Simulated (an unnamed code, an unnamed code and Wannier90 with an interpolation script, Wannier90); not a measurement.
# G0W0 band structure of GaN (honeycomb monolayer), part 2 of 3

Aim: the G0W0 bands of GaN (honeycomb monolayer) along the symmetry lines, with the gap off the mesh.

unnamed code; PBE, Wannier functions and G0W0, plane waves, PAW. Known limits of the many-body steps: not at the basis limit; no spin-orbit coupling.

So far. Step 2 (PBE bands): The gap is indirect, with the least direct gap 0.30 eV higher.

### 4. Wannier functions by Wannier90 (Ga:4s Ga:4p N:2p) on 24×24×1

Localised functions give a small Hamiltonian that interpolates between mesh points at no cost.

This step: maximally localised Wannier functions from the overlaps of PBE states (plane waves, PAW).

w.win

```
num_iter = 1200
conv_tol = 1.0e-8
conv_window = 5
dis_num_iter = 4000
dis_conv_tol = 1.0e-8
dis_mix_ratio = 0.7
write_hr = true
use_ws_distance = false
num_print_cycles = 50
! dft wannier90 interface
! projections by site (counted from 0) and shell: 0 4S, 0 4P, 1 2P
! states of the run's bands (counted from 1): 1-33
num_bands = 33
num_wann  = 7
dis_win_min = -11.52
dis_win_max = 10.59
dis_froz_min = -11.52
dis_froz_max = -0.24
guiding_centres = true
shell_list = 5 1

begin unit_cell_cart
Ang
       3.2121514812944487  -2.8867505049928965e-11                      0.0
      -1.6060757406222244        2.781804783619241                      0.0
                      0.0                      0.0                     23.2
end unit_cell_cart

begin atoms_frac
Ga        0.3333333333333333       0.6666666666666666                      0.5
N         0.6666666666666666       0.3333333333333333                      0.5
end atoms_frac

mp_grid = 24 24 1

[... the mesh's points ...]
```

Command:

```bash
OMP_NUM_THREADS=1 mpirun -n 8 wannier90.x w > wannier90.x.log
```

Numbers of over 12 decimals in the logs are rounded to 6 here.

What it wrote:

```text
TEM
                                    ------

                              Lattice Vectors (Ang)
                    a_1     3.212151  -0.000000   0.000000
                    a_2    -1.606076   2.781805   0.000000
                    a_3     0.000000   0.000000  23.200000

                   Unit Cell Volume:     207.30542  (Ang^3)

                        Reciprocal-Space Vectors (Ang^-1)
                    b_1     1.956068   1.129336  -0.000000
                    b_2     0.000000   2.258672  -0.000000
                    b_3    -0.000000  -0.000000   0.270827

 *----------------------------------------------------------------------------*
 |   Site       Fractional Coordinate          Cartesian Coordinate (Ang)     |
 +----------------------------------------------------------------------------+
 | ga   1   0.33333   0.66667   0.50000   |    0.00000   1.85454  11.60000    |
 | n    1   0.66667   0.33333   0.50000   |    1.60608   0.92727  11.60000    |
 *----------------------------------------------------------------------------*
                                ------------
                                K-POINT GRID
                                ------------

             Grid size = 24 x 24 x  1      Total points =  576

 *---------------------------------- MAIN ------------------------------------*
 |  Number of Wannier Functions               :                 7             |
 |  Number of Objective Wannier Functions     :                 7             |
 |  Number of input Bloch states              :                33             |
 |  Output verbosity (1=low, 5=high)          :                 1             |
 |  Timing Level (1=low, 5=high)              :                 1             |
 |  Optimisation (0=memory, 3=speed)          :                 3             |
 |  Length Unit                               :               Ang             |
 |  Post-processing setup (write *.nnkp)      :                 F             |
 |  Using Gamma-only branch of algorithms     :                 F             |
 *----------------------------------------------------------------------------*
 *------------------------------- WANNIERISE ---------------------------------*
 |  Total number of iterations                :              1200             |
 |  Number of CG steps before reset           :                 5             |
 |  Trial step length for line search         :             2.000             |
 |  Convergence tolerence                     :         0.100E-07             |
 |  Convergence window                        :                 5             |
 |  Iterations between writing output         :                50             |
 |  Iterations between backing up to disk     :               100             |
 |  Write r^2_nm to file                      :                 F             |
 |  Write xyz WF centres to file              :                 F             |
 |  Write on-site energies <0n|H|0n> to file  :                 F             |
 |  Use guiding centre to control phases      :                 T             |
 |  Use phases for initial projections        :                 F             |
 |  Iterations before starting guiding centres:                 0             |
 |  Iterations between using guiding centres  :                 1             |
 *----------------------------------------------------------------------------*
 *------------------------------- DISENTANGLE --------------------------------*
 |  Using band disentanglement                :                 T             |
 |  Total number of iterations                :              4000             |
 |  Mixing ratio                              :             0.700             |
 |  Convergence tolerence                     :         1.000E-08             |
 |  Convergence window                        :                 3             |
 *----------------------------------------------------------------------------*
 *-------------------------------- PLOTTING ----------------------------------*
 |  Plotting Hamiltonian in WF basis          :                 T             |
 *----------------------------------------------------------------------------*

 *---------------------------------- K-MESH ----------------------------------*
 +----------------------------------------------------------------------------+
 |                    Distance to Nearest-Neighbour Shells                    |
 |                    ------------------------------------                    |
 |          Shell             Distance (Ang^-1)          Multiplicity         |
 |          -----             -----------------          ------------         |
 |             1                   0.094111                      6            |
 |             2                   0.163006                      6            |
 |             3                   0.188223                      6            |
 |             4                   0.248995                     12            |
 |             5                   0.270827                      2            |
 |             6                   0.282334                      6            |
 |             7                   0.286713                     12            |
 |             8                   0.316098                     12            |
[...]
WF centre and spread    4  (  0.000000,  1.466592, 11.600000 )     4.13111946
  WF centre and spread    5  (  1.606076,  0.927268, 11.600000 )     1.70017202
  WF centre and spread    6  (  1.606076,  0.971069,-11.600000 )     1.46180277
  WF centre and spread    7  (  1.606076,  0.883755,-11.600000 )     1.45985991
  Sum of centres and spreads (  4.818227, 10.198999,-11.600000 )    20.21304884

      1    -0.286E+00     0.3296977713       20.2130488435       4.85  <-- CONV
        O_D=      0.1127047 O_OD=      5.7224148 O_TOT=     20.2130488 <-- SPRD
 Delta: O_D= -0.3271759E-01 O_OD= -0.2537468E+00 O_TOT= -0.2864644E+00 <-- DLTA
 ------------------------------------------------------------------------------
 Cycle:     50
  WF centre and spread    1  ( -0.000000,  2.180527,-11.600000 )     2.92840560
[...]
WF centre and spread    3  (  0.000000,  2.234772,-11.600000 )     3.90043055
[...]
WF centre and spread    6  (  1.606076,  0.985827,-11.600000 )     1.29188611
  WF centre and spread    7  (  1.606076,  0.870526,-11.600000 )     1.26638410
  Sum of centres and spreads (  4.818227, 10.198578,-11.600000 )    18.83251680

     50    -0.926E-02     0.1556856635       18.8325167986       5.23  <-- CONV
        O_D=      0.0857265 O_OD=      4.3688609 O_TOT=     18.8325168 <-- SPRD
 Delta: O_D= -0.1925466E-02 O_OD= -0.7336743E-02 O_TOT= -0.9262209E-02 <-- DLTA
 ------------------------------------------------------------------------------
 Cycle:    100
  WF centre and spread    1  ( -0.000000,  2.293656,-11.600000 )     3.03708989
[...]
WF centre and spread    3  (  0.000000,  2.234406,-11.600000 )     3.88943137
[...]
Sum of centres and spreads (  4.818227, 10.199505,-34.800000 )    18.56818181

    100    -0.146E-02     0.0396038622       18.5681818130       5.61  <-- CONV
        O_D=      0.0813792 O_OD=      4.1088733 O_TOT=     18.5681818 <-- SPRD
 Delta: O_D= -0.4080369E-04 O_OD= -0.1419353E-02 O_TOT= -0.1460157E-02 <-- DLTA
 ------------------------------------------------------------------------------
 Cycle:    150
[...]
Sum of centres and spreads (  4.818227, 10.199884,-34.800000 )    18.54354531

    150    -0.111E-03     0.0119383812       18.5435453079       5.99  <-- CONV
        O_D=      0.0811742 O_OD=      4.0844418 O_TOT=     18.5435453 <-- SPRD
 Delta: O_D=  0.1908491E-04 O_OD= -0.1297314E-03 O_TOT= -0.1106465E-03 <-- DLTA
 ------------------------------------------------------------------------------
 Cycle:    200
[...]
Sum of centres and spreads (  4.818227, 10.199976,-34.800000 )    18.54195276

    200    -0.573E-05     0.0035118671       18.5419527613       6.37  <-- CONV
        O_D=      0.0811405 O_OD=      4.0828829 O_TOT=     18.5419528 <-- SPRD
 Delta: O_D= -0.1267434E-05 O_OD= -0.4459751E-05 O_TOT= -0.5727185E-05 <-- DLTA
 ------------------------------------------------------------------------------
 Cycle:    250
[...]
WF centre and spread    5  (  1.606076,  0.927268, 11.600000 )     1.45005982
[...]
Sum of centres and spreads (  4.818227, 10.199999,-34.800000 )    18.54184850

    250    -0.466E-06     0.0007674361       18.5418485005       6.75  <-- CONV
        O_D=      0.0811389 O_OD=      4.0827803 O_TOT=     18.5418485 <-- SPRD
 Delta: O_D= -0.1469445E-06 O_OD= -0.3195066E-06 O_TOT= -0.4664511E-06 <-- DLTA
 ------------------------------------------------------------------------------
 Cycle:    300
[...]
WF centre and spread    2  (  0.000000,  1.854537, 11.599996 )     4.58555047
[...]
WF centre and spread    5  (  1.606076,  0.927268, 11.600000 )     1.45006087
[...]
Sum of centres and spreads (  4.818227, 10.200005,-34.800000 )    18.54184188

    300    -0.175E-07     0.0001456228       18.5418418774       7.13  <-- CONV
        O_D=      0.0811392 O_OD=      4.0827733 O_TOT=     18.5418419 <-- SPRD
 Delta: O_D=  0.4746463E-08 O_OD= -0.2219830E-07 O_TOT= -0.1745184E-07 <-- DLTA
 ------------------------------------------------------------------------------

             <<<     Delta < 1.000E-08  over  5 iterations     >>>
             <<< Wannierisation convergence criteria satisfied >>>

 Final State
  WF centre and spread    1  ( -0.000000,  2.304133,-11.599994 )     3.11814179
  WF centre and spread    2  (  0.000000,  1.854537, 11.599991 )     4.58555207
  WF centre and spread    3  (  0.000000,  2.233955,-11.600000 )     3.88215750
  WF centre and spread    4  ( -0.000000,  1.017210,-11.599998 )     2.95800615
  WF centre and spread    5  (  1.606076,  0.927268, 11.600000 )     1.45005927
  WF centre and spread    6  (  1.606076,  0.985906,-11.600000 )     1.28151713
  WF centre and spread    7  (  1.606076,  0.876998,-11.600000 )     1.26640767
  Sum of centres and spreads (  4.818227, 10.200006,-34.800001 )    18.54184158

         Spreads (Ang^2)       Omega I      =    14.377929321
        ================       Omega D      =     0.081139341
                               Omega OD     =     4.082772921
    Final Spread (Ang^2)       Omega Total  =    18.541841582
 ------------------------------------------------------------------------------

 Writing checkpoint file w.chk... done

 *---------------------------------------------------------------------------*
 |                               PLOTTING                                    |
 *---------------------------------------------------------------------------*

 All done: wannier90 exiting
```

Numbers from this step:

- gauge-invariant spread: 14.38 Å²
- diagonal spread: 0.08114 Å²
- off-diagonal spread: 4.083 Å²
- total spread: 18.54 Å²
- disentanglement steps: 431
- r.m.s. interpolation error: 1.97e-4 eV
- r.m.s. error near the gap: 2.37e-4 eV

Near the gap the model misses directly solved bands by 0.2 meV r.m.s. and by 1 meV at most in the window tested. This tests the starting bands, not the corrections carried with them.

Wannier functions, by row:

| function | x (Å) | y (Å) | z (Å) | spread (Å²) | nearest atom | distance (Å) |
| --- | --- | --- | --- | --- | --- | --- |
| 1 | 0 | 2.304 | -11.6 | 3.118 | Ga1 | 0.45 |
| 2 | 0 | 1.855 | 11.6 | 4.586 | Ga1 | 0 |
| 3 | 0 | 2.234 | -11.6 | 3.882 | Ga1 | 0.379 |
| 4 | 0 | 1.017 | -11.6 | 2.958 | Ga1 | 0.837 |
| 5 | 1.606 | 0.927 | 11.6 | 1.45 | N2 | 0 |
| 6 | 1.606 | 0.986 | -11.6 | 1.282 | N2 | 0.059 |
| 7 | 1.606 | 0.877 | -11.6 | 1.266 | N2 | 0.05 |

Frozen up to 5.05 eV; above it the model need not follow the bands. The electronic bands at the labelled points (eV, zero at the valence-band top):

| point | band 7 | band 8 | band 9 | band 10 | band 11 | band 12 | band 13 |
| --- | --- | --- | --- | --- | --- | --- | --- |
| Γ | -2.57 | -0.30 | -0.30 | 2.15 | 4.77 | 10.93 | 10.93 |
| halfway | -3.51 | -1.66 | -1.26 | 4.16 | 5.47 | 8.84 | 13.11 |
| M | -6.07 | -2.08 | -0.34 | 4.77 | 5.26 | 8.60 | 15.39 |
| halfway | -5.86 | -3.15 | -0.19 | 4.92 | 6.42 | 8.78 | 13.02 |
| K | -5.55 | -4.24 | 0.00 | 5.07 | 7.39 | 9.45 | 11.19 |
| halfway | -3.89 | -1.93 | -1.39 | 4.75 | 5.49 | 8.78 | 13.13 |
| Γ | -2.57 | -0.30 | -0.30 | 2.15 | 4.77 | 10.93 | 10.93 |

The same for Kohn-Sham, solved directly:

| point | band 7 | band 8 | band 9 | band 10 | band 11 | band 12 | band 13 |
| --- | --- | --- | --- | --- | --- | --- | --- |
| Γ | -2.57 | -0.30 | -0.30 | 2.15 | 4.77 | 5.15 | 5.92 |
| M | -6.07 | -2.08 | -0.34 | 4.77 | 5.23 | 8.25 | 9.23 |
| K | -5.55 | -4.24 | 0.00 | 5.07 | 7.38 | 8.87 | 9.34 |
| Γ | -2.57 | -0.30 | -0.30 | 2.15 | 4.77 | 5.15 | 5.92 |

The first set of electronic bands as a text plot (rows in eV, shown from -6.1 to 8.2 only):

```
    7.9 |
    7.3 |                            ++++++++
    6.7 |                          ++        ++
    6.1 |                         +            +++
    5.5 |       ++++++++  ++++++++             ++++++++++++
    4.9 |+++++++      +++++++++++++++++++++++++     ++     ++++++
    4.3 |         ++++                                +++
    3.7 |       ++                                       ++
    3.1 |     ++                                           ++
    2.5 | ++++                                               +++
    1.9 |+                                                      +
    1.3 |
    0.7 |
    0.2 |                           *********
   -0.4 |*******        ************         *****         ******
   -1.0 |   **  ********                          **     **
   -1.6 |     **  ******                            *****  **
   -2.2 |   ******      ********                  ****   ****
   -2.8 |***    **              ***            ***    ***    ****
   -3.4 |         **               **        **
   -4.0 |           **               ********       **
   -4.6 |                                         **
   -5.2 |             **                     *****
   -5.8 |               *********************
         Γ                   M           K                      Γ
```

### 5. G0W0 at every point of the mesh: 12×12×1 mesh, 336 empty bands, screening to 80 eV

Now the one-shot GW correction: screening in the RPA, then the self-energy of the levels asked for.

This step: G0W0 on PBE, plane waves, PAW.

input.yaml

```yaml
crystal:
  lattice:
    - [3.2121514813, 0.0, 0.0]
    - [-1.6060757406, 2.7818047836, 0.0]
    - [0.0, 0.0, 23.2]
  atoms:
    - { symbol: Ga, position: [0.3333333333, 0.6666666667, 0.4999999355] }
    - { symbol: "N", position: [0.6666666667, 0.3333333333, 0.5000000645] }
  periodic: [true, true, false]
kpoints:
  mp_grid: { grid: [12, 12, 1] }
hamiltonian:
  xc: pbe
scf:
  occupations: { method: fixed }
gw:
  n_empty_bands: 336
  ecut_chi: 80.0
  qp_bands: [v3, c2]
  screening: { model: contour_deformation }
```

Command:

```bash
dft run input.yaml --threads 12 --pin off --max-ram 22118MiB --backend cpu --events-out ev --progress --plain --runs-dir out
```

What it wrote:

```text
[...]
Crystal: 2 atoms, lattice volume = 207.305 Å³
Basis set: ecut = 420 eV, 4085 PW (Γ)
Bands: 13, of which v1, the nominal top of the filled ones, is band 9 counted from 1 (8 counted from 0)
Symmetry: 12 space group operations
[...]
k-points: 19 of 144 (time reversal used)
[...]
SCF iter   1: F=—  HF=-4167.205419 eV  |F-HF|=—  |Δ(HF+E_count)|=         —  Δρ=1.80e-3  dr2=5.84e-3  ethr=1.77e-3  ⟨swp⟩=5.6  Hψ=1348  notcnv=0  defer=38
[...]
SCF iter   6: F=-4167.206485 eV  HF=-4167.206485 eV  |F-HF|=1.28e-9  |Δ(HF+E_count)|=   3.14e-6  Δρ=2.86e-6  dr2=1.15e-8  ethr=5.56e-10  ⟨swp⟩=11.6  Hψ=1436  notcnv=0
SCF 1 converged in 6 iterations: F = -4167.206485 eV  dr2 = 1.15e-8
[...]
G₀W₀ screening: q 1/19
[... further progress lines ...]
SCF converged after 6 iterations
Free energy (F): -4167.206485 eV
[...]
Internal energy: -4167.206485 eV  (E = F + TS)
E sigma→0 (E₀):  -4167.206485 eV
Fermi energy:    -5.295306 eV
[...]
--- Band table (eV; the first three rows and the last of 19) ---
  k-point 0: bands = [... 5 lower, -17.7599, -7.8633, -5.5951, -5.5951, -3.1413, -0.5238 (-0.5274°), -0.1392, 0.6305]
  k-point 1: bands = [... 5 lower, -17.7224, -7.7539, -6.2207, -5.7365, -2.6812, -0.4292 (-0.4321°), 0.0350, 0.7401]
  k-point 2: bands = [... 5 lower, -17.6044, -7.4584, -7.4369, -6.1014, -1.8910, -0.1830 (-0.1843°), 0.5104, 1.0553]
  k-point 18: bands = [... 5 lower, -16.2288, -10.8445, -9.5390, -5.2953, -0.2261, 2.0836, 3.5788, 4.0432]
  ° read free of the cell's end (the report's vacuum.weakly_bound_levels)
--- G₀W₀: contour deformation, 6 samples at zero and on the imaginary axis and 4 off it, 144 q-points, 336 empty bands' worth ---
  eigenvalues of the whole cell's RPA ε∞ on this k-mesh (on a slab, of 1 + 4πα/V) = 1.1016, 1.7223, 1.7223; static W/v taken at q = 0 is 0.775656
  bands read: the sum over 345 bands ends inside a degenerate multiplet in 1 slot, whose members it reads at an even weight; the widest, k=0: bands 345 to 346 (counted from 1) at 1/2 each
    ik  band        ε_KS         Σx   Σc(E_QP)       V_xc       Z   E_QP_lin       E_QP  E_QP is
     0     7     -7.8633   -17.6082     3.4325   -12.9201  0.7141    -9.1869    -9.1189  root
     0     8     -5.5951   -24.3427     2.7654   -20.6138  0.7619    -6.5778    -6.5586  root
     0     9     -5.5951   -24.3427     2.7654   -20.6138  0.7619    -6.5778    -6.5586  root
     0    10     -3.1413    -8.7604    -2.7033   -12.5219  0.8148    -2.0643    -2.0832  root
     0    11     -0.5238    -2.2065    -1.3749    -4.1392  0.8775     0.0388     0.0340  root
     1     7     -7.7539   -17.7010     3.4008   -13.0479  0.7162    -9.0730    -9.0062  root
     1     8     -6.2207   -23.5323     2.6990   -19.8321  0.7583    -7.2457    -7.2218  root
     1     9     -5.7365   -24.1540     2.7978   -20.3794  0.7606    -6.7337    -6.7134  root
     1    10     -2.6812    -8.9833    -2.5585   -12.5881  0.8103    -1.6151    -1.6350  root
     1    11     -0.4292    -2.4086    -1.4496    -4.4511  0.8720     0.1693     0.1638  root
     2     7     -7.4584   -23.1793     3.0429   -19.0507  0.7412    -8.5874    -8.5441  root
     2     8     -7.4369   -17.9777     3.3118   -13.4267  0.7210    -8.7375    -8.6760  root
     2     9     -6.1014   -23.6802     2.8813   -19.7955  0.7570    -7.1279    -7.1048  root
     2    10     -1.8910    -8.0851    -2.6449   -11.7802  0.8081    -0.8172    -0.8408  root
[...]
18     7    -10.8445   -21.2058     4.0110   -16.1728  0.6733   -11.9246   -11.8665  root
    18     8     -9.5390   -20.0939     3.7119   -15.2613  0.7054   -10.7226   -10.6597  root
    18     9     -5.2953   -21.0732     3.0079   -17.0913  0.7397    -6.2936    -6.2694  root
    18    10     -0.2261    -5.2306    -3.4743    -9.6459  0.7982     0.7367     0.7150  root
    18    11      2.0836    -9.4883    -4.3924   -15.3021  0.7314     3.5952     3.5051  root
```

Run time: 5.6 min. Hardware: 12 threads; peak memory 5.6 GiB.

Numbers from this step:

| Quantity | Value |
| --- | --- |
| bands summed | 345 |
| plane waves in the screening matrix | 339 |
| q-points in the mesh | 144 |
| G0W0 gap on the mesh | 4.186 eV |
| k of the valence top | 0.3333, 0.3333, 0 |
| k of the conduction bottom | 0, 0, 0 |
| starting gap on the mesh | 2.154 eV |
| Z at the valence top | 0.7397 |
| Z at the conduction bottom | 0.8148 |
| least direct G0W0 gap on the computed points | 4.475 eV |

The gap on the mesh goes from 2.15 eV to 4.19 eV, a correction of +2.03 eV. Between the two edge states, bare exchange in place of the xc potential would open the gap by 7.74 eV, and correlation takes back 5.71 eV.

(Continued in part 3 of 3.)

[Paths, hosts, dates, memory and timing lines, banners, echoed tables and standing remarks are left out of the program output.]

[Logs are printed without paths, hosts, clocks, repeated set-up lines and the standing remarks that a program may print on its own settings, such as how far it seeks lower states.]

[Runs of the session that timed out or met a known fault of the program may be left out.]

[Hosts, paths, dates, database ids (printed as entryN), source tags and the programs' standing remarks are cut or masked in the printed files.]
